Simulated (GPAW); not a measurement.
Records of electronic-structure calculations.

**STM contrast on 2H-WSeTe monolayer**

The cell holds 3 atoms: 1 Te, 1 W and 1 Se. Its edges and angles: a = 3.433 Å, b = 3.433 Å, c = 21.495 Å, α = 90.0°, β = 90.0°, γ = 120.0°. Vacuum lies along c.

| Quantity | Value |
| --- | --- |
| method | GPAW, PAW setups; slab in vacuum (and 1 further level or step) |
| program | GPAW 26.7.0 |
| settings of one run | mode pw, cutoff 400 eV, PBE, k mesh (9, 9), fermi-dirac smearing, smearing width 0.05 eV, nbands 160, dipole on, probe 6.8 Å, height 3 Å, vac 9 Å, STM (-1.5, 2) V |
| cost | 3 runs, 4.2 min in all on 1 thread of AMD EPYC 7B13 (Zen 3), shared host (the runs of this entry) |
| notes | The levels nearest the Fermi level on the mesh lie 1.36 eV apart, so the slab is gapped there: the smearing puts the Fermi level inside the gap, and from either face the ionisation energy is the work function plus 0.68 eV. Both are Kohn-Sham levels on the mesh, and semilocal gaps are too small, so the affinity tends to come out too large and the ionisation energy too small. The images are of Tersoff-Hamann type: an s-wave tip, no tip-sample forces, heights closer than in a microscope. The relaxation of atoms and cell ran in a fully periodic cell without the dipole layer, so the atoms of this polar layer felt a small spurious field. The layer’s cell and atoms come from the relaxation; spin-orbit coupling and temperature are left out. |
| work function, upper and lower face (Fermi level placed in the gap by the smearing) | 4.603 and 3.923 eV |
| ionisation energy from the upper face (highest filled level on the mesh) | 5.28 eV |
| electron affinity from the upper face (lowest empty Kohn-Sham level on the mesh) | 3.92 eV |
| dipole along the normal | -0.0386 e Å |
| corrugation at -1.5 V | 0.382 Å |
| corrugation at 2 V | 0.0795 Å |

The corrugation at constant current is largest at -1.5 V, where the tip height varies by 0.38 Å over the cell. Negative sample bias images filled states, positive bias empty ones. The two faces differ by 0.68 eV, the step that the slab's dipole makes (e p/(ε0 A) gives 0.68 eV), so the dipole layer is needed.

[Hosts, paths, dates, database ids (printed as entryN), source tags and the programs' standing remarks are cut or masked in the printed files.]
